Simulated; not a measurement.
# 1T-PbCl2 monolayer in a perpendicular field

Aim: how the 1T-PbCl2 monolayer screens a field along its normal, and what the field does to its bands. A positive field points along +c.

Program: an electronic-structure code. Level of theory: plane-wave DFT, PBE-D3(BJ), built-in PAW. Results are calculated unless marked as measured.

**1. Starting point**

The cell holds 3 atoms: 2 Cl and 1 Pb. Its edges and angles: a = 3.375 Å, b = 3.375 Å, c = 36.794 Å, α = 90.0°, β = 90.0°, γ = 120.0°. Vacuum lies along c.

**2. Relaxation**

The starting cell is a guess, so the in-plane lattice and the atoms are relaxed first, with the slab cut off from its images along the normal.

Contents of input.yaml:

```yaml
crystal:
  lattice:
    - [3.374642, 0.0, 0.0]
    - [-1.687321, 2.9225257007, 0.0]
    - [0.0, 0.0, 36.7943112867]
  atoms:
    - { symbol: Cl, position: [0.6666666667, 0.3333333333, 0.4606690384] }
    - { symbol: Pb, position: [0.0, 0.0, 0.5] }
    - { symbol: Cl, position: [0.3333333333, 0.6666666667, 0.5393309616] }
  periodic: [true, true, false]
kpoints:
  mp_grid: { grid: [12, 12, 1] }
hamiltonian:
  xc: pbe
  dispersion: d3bj
scf:
  occupations: { method: fermi_dirac, width: 0.05 }
  convergence: { dr2_threshold: 1.0e-09 }
relax:
  f_tol: 0.004
  max_steps: 90
  cell: {}
output:
  write_potential: true
  write_density: true
  volumetric_format: npy
```

Run with:

```console
$ dft run input.yaml --threads 2 --pin off --max-ram 3072MiB --backend cpu --events-out ev --progress --plain --runs-dir out
```

Numbers of over 12 decimals in the logs are rounded to 6 here.

Output:

```text
Warning: relax.cell: scf.convergence.dr2_threshold = 1e-9 eV is looser than the 1.80436732379e-10 eV advised for a relaxation that steers and ends on the stress (1e-10 eV for each atom of the cell: 3, times the square of relax.cell.stress_2d_tol = 0.05 N/m over 12.9 Å (the atoms' height at the walk's start and 5 Å past either face), 3.878e-2 GPa, over a crystal's default 0.05). What an SCF threshold leaves in a stress goes as its square root, and in the free energy as the threshold itself, and one threshold admits the most on a small cell: [figures from the program's tests cut] Set scf.convergence.dr2_threshold to 1.80436732379e-10 eV or tighter. [rest of the remark cut]
Engine: dft, aarch64-unknown-linux-gnu
Pseudopotentials: kind: paw
Pseudopotential: Cl, paw, valence charge 7, recommended cutoff 420 eV (normal), Cl.paw
Pseudopotential: Pb, paw, valence charge 14, recommended cutoff 420 eV (normal), Pb.paw
Functional definition: PBE
  parameter kappa = 0.804
  parameter beta = 0.066725
  exchange = pbe_x(kappa = kappa, mu = beta*pi^2/3)
  correlation = pbe_c(beta = beta)
Crystal: 3 atoms, lattice volume = 362.883 Å³
Basis set: ecut = 420 eV, 7155 PW (Γ), exchange–correlation on 48×48×500 points (8 copies of the dense FFT grid, shifted against one another)
Bands: 18, of which v1, the nominal top of the filled ones, is band 14 counted from 1 (13 counted from 0)
Symmetry: 12 space group operations
Space group: P-3m1 (ITA 164), of the structure as read, at distance tolerance 7.1e-5 Å
k-points: 19 of 144
Non-local potential: Cl, projectors of the file, l = 0: 2, l = 1: 2, l = 2: 2
Non-local potential: Pb, projectors of the file, l = 0: 2, l = 1: 2, l = 2: 2, l = 3: 2
PAW form: soft (Blöchl's): semilocal exchange-correlation on the pseudo side does not see the compensation charge
PAW one-centre angular grid: Cl, 110 points (default); XC on 64 Gauss nodes
PAW one-centre angular grid: Pb, 590 points (default); XC on 64 Gauss nodes
Initial density: superposition of atomic densities (neutral atoms: chi_scale 0, normalization atom), corrected by the library's trained network
Initial wavefunctions: pseudopotential atomic-orbital guess
Functional: x = pbe(κ = 0.804, μ = 0.219515), c = pbe(β = 0.066725)
SCF iter   1: F=—  HF=-14063.818616 eV  |F-HF|=—  |Δ(HF+E_count)|=         —  Δρ=2.23e-3  dr2=2.37e-2  ethr=1.77e-3  ⟨swp⟩=19.3  Hψ=4303  notcnv=0
preconditioner: auto → Resta (q_TF=auto, 1.780 Å⁻¹)  ε∞=1.4  [insulator: Δε(μ)=1.953 eV  Ē_g=16.001 eV  σ=0.050 eV  W_gap=1.00  n_scr=20 (ndim 8)  ℏωp=10.3 eV  f_vac=0.814  D(μ)=0.00/eV (n_scr^D=0)  ε∞_Penn≈1.4  vacuum switching on, ρ_ref=1.9e-2 e/Å³]
SCF iter   2: F=—  HF=-14063.814731 eV  |F-HF|=—  |Δ(HF+E_count)|=   3.89e-3  Δρ=1.49e-3  dr2=5.75e-3  ethr=8.47e-5  ⟨swp⟩=3.8  Hψ=1164  notcnv=0
SCF iter   3: F=—  HF=-14063.815104 eV  |F-HF|=—  |Δ(HF+E_count)|=   3.73e-4  Δρ=6.44e-4  dr2=1.08e-3  ethr=2.05e-5  ⟨swp⟩=2.8  Hψ=590  notcnv=0
SCF iter   4: F=—  HF=-14063.815432 eV  |F-HF|=—  |Δ(HF+E_count)|=   3.28e-4  Δρ=1.12e-4  dr2=1.17e-4  ethr=3.85e-6  ⟨swp⟩=3.1  Hψ=711  notcnv=0
SCF iter   5: F=—  HF=-14063.815414 eV  |F-HF|=—  |Δ(HF+E_count)|=   1.84e-5  Δρ=3.65e-5  dr2=3.26e-6  ethr=4.19e-7  ⟨swp⟩=3.6  Hψ=848  notcnv=0
SCF iter   6: F=—  HF=-14063.815413 eV  |F-HF|=—  |Δ(HF+E_count)|=   4.13e-7  Δρ=9.41e-6  dr2=2.97e-7  ethr=1.16e-8  ⟨swp⟩=3.4  Hψ=848  notcnv=0
SCF iter   7: F=—  HF=-14063.815314 eV  |F-HF|=—  |Δ(HF+E_count)|=   9.95e-5  Δρ=2.41e-6  dr2=1.65e-8  ethr=1.06e-9  ⟨swp⟩=3.3  Hψ=755  notcnv=0
SCF iter   8: F=—  HF=-14063.815314 eV  |F-HF|=—  |Δ(HF+E_count)|=   7.12e-9  Δρ=8.43e-7  dr2=2.08e-9  ethr=5.91e-11  ⟨swp⟩=3.3  Hψ=840  notcnv=0
SCF iter   9: F=-14063.815314 eV  HF=-14063.815314 eV  |F-HF|=9.46e-11  |Δ(HF+E_count)|=  4.27e-10  Δρ=1.52e-7  dr2=8.52e-11  ethr=3.57e-12  ⟨swp⟩=12.7  Hψ=2954  notcnv=0
SCF 1 converged in 9 iterations: F = -14063.815314 eV  dr2 = 8.52e-11
  greatest PAW one-centre occupation: 0.986 electrons in one spin orbital (limit 2), on the Pb atom at site 1 (counted from 0), in its partial waves of l = 2
relax step   1: F+E_penalty+E_count = -14063.81531375 eV  Δ(F+E_penalty+E_count) = +0.000e0 eV  max|allowed force component| = 7.428e0 eV/Å  Δτ_max = 0.0000 Å  P = +39.449 N/m  Ω = 362.883 Å³  fix = [c, alpha, beta]  reactions: c +0.000 N/m  (9 SCF iters, accepted)
Crystal: 3 atoms, lattice volume = 373.103 Å³
Basis set: ecut = 420 eV, 7287 PW (Γ), exchange–correlation on 48×48×500 points (8 copies of the dense FFT grid, shifted against one another)
Initial density: handed on by an earlier stage of this run
Initial wavefunctions: those handed on with the density
iter 1 solved again at ethr=6.65e-4 eV; its pass at ethr=3.10e-3 eV (dr2=1.86e-1 eV) is discarded
SCF iter   1: F=—  HF=-14066.616191 eV  |F-HF|=—  |Δ(HF+E_count)|=         —  Δρ=3.96e-3  dr2=1.85e-1  ethr=6.65e-4  ⟨swp⟩=1.5  Hψ=3281  notcnv=0
preconditioner: auto → Resta (q_TF=auto, 1.772 Å⁻¹)  ε∞=1.4  [insulator: Δε(μ)=2.491 eV  Ē_g=15.286 eV  σ=0.050 eV  W_gap=1.00  n_scr=20 (ndim 8)  ℏωp=10.2 eV  f_vac=0.808  D(μ)=0.00/eV (n_scr^D=0)  ε∞_Penn≈1.4  vacuum switching on, ρ_ref=1.7e-2 e/Å³]
SCF iter   2: F=—  HF=-14066.576945 eV  |F-HF|=—  |Δ(HF+E_count)|=   3.92e-2  Δρ=1.84e-3  dr2=2.87e-2  ethr=6.61e-4  ⟨swp⟩=4.5  Hψ=787  notcnv=0
SCF iter   3: F=—  HF=-14066.570691 eV  |F-HF|=—  |Δ(HF+E_count)|=   6.25e-3  Δρ=8.46e-4  dr2=1.70e-3  ethr=1.02e-4  ⟨swp⟩=3.0  Hψ=687  notcnv=0
SCF iter   4: F=—  HF=-14066.571182 eV  |F-HF|=—  |Δ(HF+E_count)|=   4.91e-4  Δρ=1.51e-4  dr2=7.60e-5  ethr=6.07e-6  ⟨swp⟩=3.6  Hψ=791  notcnv=0
SCF iter   5: F=—  HF=-14066.571194 eV  |F-HF|=—  |Δ(HF+E_count)|=   1.19e-5  Δρ=3.75e-5  dr2=4.44e-6  ethr=2.72e-7  ⟨swp⟩=3.6  Hψ=843  notcnv=0
SCF iter   6: F=—  HF=-14066.571194 eV  |F-HF|=—  |Δ(HF+E_count)|=   3.83e-9  Δρ=8.26e-6  dr2=2.23e-7  ethr=1.58e-8  ⟨swp⟩=3.6  Hψ=823  notcnv=0
SCF iter   7: F=—  HF=-14066.571091 eV  |F-HF|=—  |Δ(HF+E_count)|=   1.03e-4  Δρ=2.15e-6  dr2=7.44e-9  ethr=7.97e-10  ⟨swp⟩=3.5  Hψ=815  notcnv=0
SCF iter   8: F=-14066.571091 eV  HF=-14066.571091 eV  |F-HF|=6.22e-10  |Δ(HF+E_count)|=   1.64e-8  Δρ=3.47e-7  dr2=3.00e-10  ethr=3.57e-12  ⟨swp⟩=13.5  Hψ=3275  notcnv=0
SCF 2 converged in 8 iterations: F = -14066.571091 eV  dr2 = 3.00e-10
  greatest PAW one-centre occupation: 0.984 electrons in one spin orbital (limit 2), on the Pb atom at site 1 (counted from 0), in its partial waves of l = 2
[...]
relax step   5: F+E_penalty+E_count = -14069.04666992 eV  Δ(F+E_penalty+E_count) = -2.463e-1 eV  max|allowed force component| = 2.553e-2 eV/Å  Δτ_max = 0.0344 Å  P = +2.490 N/m  Ω = 488.632 Å³  energy of the carried Pulay correction = -2.460e-3 eV  fix = [c, alpha, beta]  reactions: c +0.000 N/m  (7 SCF iters, accepted)
relax step   6: F+E_penalty+E_count = -14069.15583292 eV  Δ(F+E_penalty+E_count) = -1.092e-1 eV  max|allowed force component| = 1.130e-1 eV/Å  Δτ_max = 0.0683 Å  P = +0.426 N/m  Ω = 530.629 Å³  energy of the carried Pulay correction = -3.129e-3 eV  fix = [c, alpha, beta]  reactions: c +0.000 N/m  (8 SCF iters, accepted)
relax step   7: F+E_penalty+E_count = -14069.16696557 eV  Δ(F+E_penalty+E_count) = -1.113e-2 eV  max|allowed force component| = 9.802e-2 eV/Å  Δτ_max = 0.0432 Å  P = -0.280 N/m  Ω = 548.309 Å³  energy of the carried Pulay correction = -3.393e-3 eV  fix = [c, alpha, beta]  reactions: c -0.000 N/m  (7 SCF iters, accepted)
relax step   8: F+E_penalty+E_count = -14069.16905607 eV  Δ(F+E_penalty+E_count) = -2.091e-3 eV  max|allowed force component| = 2.281e-2 eV/Å  Δτ_max = 0.0254 Å  P = +0.089 N/m  Ω = 547.377 Å³  energy of the carried Pulay correction = -3.380e-3 eV  fix = [c, alpha, beta]  reactions: c +0.000 N/m  (6 SCF iters, accepted)
relax step   9: F+E_penalty+E_count = -14069.16917812 eV  Δ(F+E_penalty+E_count) = -1.220e-4 eV  max|allowed force component| = 5.505e-4 eV/Å  Δτ_max = 0.0037 Å  P = +0.004 N/m  Ω = 547.919 Å³  energy of the carried Pulay correction = -3.388e-3 eV  fix = [c, alpha, beta]  reactions: c +0.000 N/m  (6 SCF iters, accepted)
relax step  10: F+E_penalty+E_count = -14069.23767218 eV  Δ(F+E_penalty+E_count) = -6.849e-2 eV  max|allowed force component| = 1.045e-3 eV/Å  Δτ_max = 0.0000 Å  P = +1.011 N/m  Ω = 547.919 Å³  fix = [c, alpha, beta]  reactions: c +0.000 N/m  stress off target by 1.01e0 N/m on what of the cell is left free  SCF on the basis re-selected at this cell (its energy is not comparable with the rows above)  (7 SCF iters)
relax step  11: F+E_penalty+E_count = -14069.26631862 eV  Δ(F+E_penalty+E_count) = -2.865e-2 eV  max|allowed force component| = 1.544e-2 eV/Å  Δτ_max = 0.0486 Å  P = +0.475 N/m  Ω = 570.441 Å³  energy of the carried Pulay correction = -2.514e-4 eV  fix = [c, alpha, beta]  reactions: c +0.000 N/m  (7 SCF iters, accepted)
relax step  12: F+E_penalty+E_count = -14069.27750755 eV  Δ(F+E_penalty+E_count) = -1.119e-2 eV  max|allowed force component| = 7.130e-3 eV/Å  Δτ_max = 0.0607 Å  P = +0.010 N/m  Ω = 595.613 Å³  energy of the carried Pulay correction = -5.748e-4 eV  fix = [c, alpha, beta]  reactions: c +0.000 N/m  (7 SCF iters, accepted)
relax step  13: F+E_penalty+E_count = -14069.27754251 eV  Δ(F+E_penalty+E_count) = -3.496e-5 eV  max|allowed force component| = 1.580e-3 eV/Å  Δτ_max = 0.0054 Å  P = +0.011 N/m  Ω = 596.920 Å³  energy of the carried Pulay correction = -5.928e-4 eV  fix = [c, alpha, beta]  reactions: c +0.000 N/m  (6 SCF iters, accepted)
iter 1 solved again at ethr=8.01e-7 eV; its pass at ethr=3.10e-3 eV (dr2=2.24e-4 eV) is discarded
SCF iter   1: F=—  HF=-14069.277934 eV  |F-HF|=—  |Δ(HF+E_count)|=         —  Δρ=3.63e-5  dr2=1.48e-6  ethr=8.01e-7  ⟨swp⟩=4.5  Hψ=4229  notcnv=0
preconditioner: auto → Resta (q_TF=auto, 1.638 Å⁻¹)  ε∞=1.3  [insulator: Δε(μ)=3.110 eV  Ē_g=14.075 eV  σ=0.050 eV  W_gap=1.00  n_scr=18 (ndim 8)  ℏωp=8.0 eV  f_vac=0.820  D(μ)=0.00/eV (n_scr^D=0)  ε∞_Penn≈1.3  vacuum switching on, ρ_ref=1.4e-2 e/Å³]
SCF iter   2: F=—  HF=-14069.278047 eV  |F-HF|=—  |Δ(HF+E_count)|=   1.13e-4  Δρ=1.66e-5  dr2=2.52e-7  ethr=5.30e-9  ⟨swp⟩=2.8  Hψ=752  notcnv=0
SCF iter   3: F=—  HF=-14069.278088 eV  |F-HF|=—  |Δ(HF+E_count)|=   4.04e-5  Δρ=3.77e-6  dr2=2.57e-8  ethr=9.00e-10  ⟨swp⟩=2.7  Hψ=646  notcnv=0
SCF iter   4: F=—  HF=-14069.278092 eV  |F-HF|=—  |Δ(HF+E_count)|=   4.49e-6  Δρ=8.29e-7  dr2=4.19e-9  ethr=9.19e-11  ⟨swp⟩=3.1  Hψ=684  notcnv=0
SCF iter   5: F=-14069.278093 eV  HF=-14069.278093 eV  |F-HF|=5.20e-10  |Δ(HF+E_count)|=   2.92e-7  Δρ=1.46e-7  dr2=5.63e-11  ethr=3.57e-12  ⟨swp⟩=17.1  Hψ=3062  notcnv=0
SCF 14 converged in 5 iterations: F = -14069.278093 eV  dr2 = 5.63e-11
relax step  14: F+E_penalty+E_count = -14069.27809264 eV  Δ(F+E_penalty+E_count) = -5.501e-4 eV  max|allowed force component| = 1.528e-3 eV/Å  Δτ_max = 0.0000 Å  P = +0.009 N/m  Ω = 596.920 Å³  fix = [c, alpha, beta]  reactions: c +0.000 N/m  stress off target by 9.43e-3 N/m on what of the cell is left free  SCF on the basis re-selected at this cell (its energy is not comparable with the rows above)  (5 SCF iters)
basis re-selected at this cell: Δ(F+E_penalty+E_count) = -5.501e-4 eV, ΔP = -0.001 N/m vs the last step (what re-selecting the basis moved, of the pressure what is left beyond the Pulay correction that the steps carried, after the strain that the cell walked since its last selection, with what the two solves' SCF thresholds leave and, on support functions, any second-order correction that the steps lacked; it is no m [...]
WARN: The output density's exchange-correlation potential varies sharply where the density is thin. Do not read a vacuum level from v_tot or v_xc, or from such a field of the output density. On a cell that repeats whose density bears no net charge and no dipole along the vacuum's axis use v_es (v_loc + v_h of the components); under efield.dipole_correction with no amplitude use v_es + v_field, which holds any externa [...]
SCF converged after 5 iterations
Free energy (F): -14069.278093 eV
Harris-Foulkes:  -14069.278093 eV  (|F-HF|=5.20e-10)
Internal energy: -14069.278093 eV  (E = F + TS)
E sigma→0 (E₀):  -14069.278093 eV
Fermi energy:    -5.730831 eV
--- Per-component energies (eV) ---
  E_band       = -442.972626
  E_kinetic    = 606.934993
  E_local      = -35941.222751  (includes V_loc(G=0)·N_el)
  E_nonlocal   = 406.973088
  E_hartree    = 17591.136033
  E_xc         = -435.181941
  E_vxc        = -376.201520  (∫ρ·V_xc dr)
  E_paw        = -11720.211610  (= ΣΔE_a)
  E_vpaw       = -321.729092  (= ΣTr[D̂ρ^β])
  E_aug_tail   = 0.000228  (compensation charges beyond the density's cutoff)
  E_ewald      = 15422.730828
  E_disp       = -0.436961  (pairwise vdW)
  E_smearing   = -0.000000  (= −TS)
  E_closure    = 0.000000  (closes the sum)
  Σ components = -14069.278093   (vs F -14069.278093, Δ=0.00e0)
--- Forces (eV/Å), atoms counted from 1 ---
  atom   1  Cl     0.00000000     0.00000000    -0.00152773
  atom   2  Pb    -0.00000000     0.00000000     0.00000000
  atom   3  Cl     0.00000000    -0.00000000     0.00152773
  max |Σ_I F_I| component: 1.85e-17 eV/Å
--- 2D stress c σ (N/m, compression-positive) ---
        0.009428       0.000000      -0.000000
        0.000000       0.009428      -0.000000
       -0.000000      -0.000000       0.000000
  P = ½ c Tr σ = 0.0094 N/m
--- Band table (eV; the first three rows and the last of 19) ---
  k-point 0: bands = [... 10 lower, -8.5709, -8.5709, -8.4481, -7.9140, -4.2346, -2.4475, -2.4475, -0.5798]
  k-point 1: bands = [... 10 lower, -8.6345, -8.5358, -8.4419, -7.8078, -4.0730, -2.5749, -2.3884, -0.4409]
  k-point 2: bands = [... 10 lower, -8.7916, -8.4977, -8.4316, -7.6398, -3.7133, -2.7258, -2.2365, -0.1642]
  k-point 18: bands = [... 10 lower, -9.5110, -8.4548, -8.4548, -7.3451, -2.2550, -2.2550, -1.9834, 1.3366]
--- Relaxed structure (12 steps of the walk, 12 accepted, 2 SCFs on fresh bases) ---
  F+E_penalty+E_count = -14069.27809264 eV   max|allowed force component| = 1.528e-3 eV/Å   (the final SCF, on the basis selected at the relaxed cell)
  cell:  # Å, volume = 596.9196 Å³
    - [4.328149, 0.0, 0]
    - [-2.164075, 3.748287, 0]
    - [0, 0, 36.7943112867]
  atoms:
    - { symbol: Cl, position: [0.666667, 0.333333, 0.458721] }
    - { symbol: Pb, position: [0, 0, 0.500000] }
    - { symbol: Cl, position: [0.333333, 0.666667, 0.541279] }
```

The job ended after 79 s (2 threads of Arm Neoverse V1, shared host; peak memory 0.75 GiB; 2.4 min of CPU time).

The steps of the relaxation:

```csv
step,energy less that of the first step (eV),largest force component (eV/Å),volume (Å³)
1,0.0000,7.4281,362.88
2,-2.7558,4.0650,373.10
3,-4.4864,1.2274,409.96
4,-4.9851,0.3987,448.44
5,-5.2314,0.0255,488.63
6,-5.3405,0.1130,530.63
7,-5.3517,0.0980,548.31
8,-5.3537,0.0228,547.38
9,-5.3539,0.0006,547.92
10*,-5.4224,0.0010,547.92
11,-5.4510,0.0154,570.44
12,-5.4622,0.0071,595.61
13,-5.4622,0.0016,596.92
14*,-5.4628,0.0015,596.92
```

Relaxation steps marked * repeat the geometry before them on a plane-wave basis chosen anew for their cell, so energy and pressure can jump there.

Forces are held to the 12 operations that the run works with; a distortion that breaks them can't arise in this run.

```csv
cell as run,before,after,change
a (Å),3.375,4.328,+28.3 %
b (Å),3.375,4.328,+28.3 %
```

The atoms that moved most (Å, along periodic axes as changes of fractional coordinates times the final cell, across vacuum about the mean position):

```csv
atom,dx,dy,dz,length
Cl1,0.000,0.000,-0.072,0.072
Cl3,0.000,0.000,0.072,0.072
```

Final coordinates:

```cif
data_structure
_symmetry_space_group_name_H-M 'P 1'
_symmetry_Int_Tables_number 1
_cell_length_a 4.3281
_cell_length_b 4.3281
_cell_length_c 36.7943
_cell_angle_alpha 90.000
_cell_angle_beta 90.000
_cell_angle_gamma 120.000
_cell_volume 596.92
loop_
_atom_site_label
_atom_site_type_symbol
_atom_site_fract_x
_atom_site_fract_y
_atom_site_fract_z
_atom_site_occupancy
Cl1 Cl 0.66667 0.33333 0.45872 1
Pb2 Pb 0.00000 0.00000 0.50000 1
Cl3 Cl 0.33333 0.66667 0.54128 1
```

This step gave:

```yaml
gap_on_the_k_mesh: 3.111 eV
```

The lattice constant a goes from 3.375 to 4.328 Å.

(Continued in part 2 of 2.)

[Logs are printed without paths, hosts, clocks, repeated set-up lines and the standing remarks that a program may print on its own settings, such as how far it seeks lower states.]

[Hosts, paths, dates, database ids (printed as entryN), source tags and the programs' standing remarks are cut or masked in the printed files.]

[Maps of the electrostatic potential energy from the program leave out the sawtooth potential of an applied field or a dipole correction, so their vacuum need not be flat; planar profiles and work functions include it.]
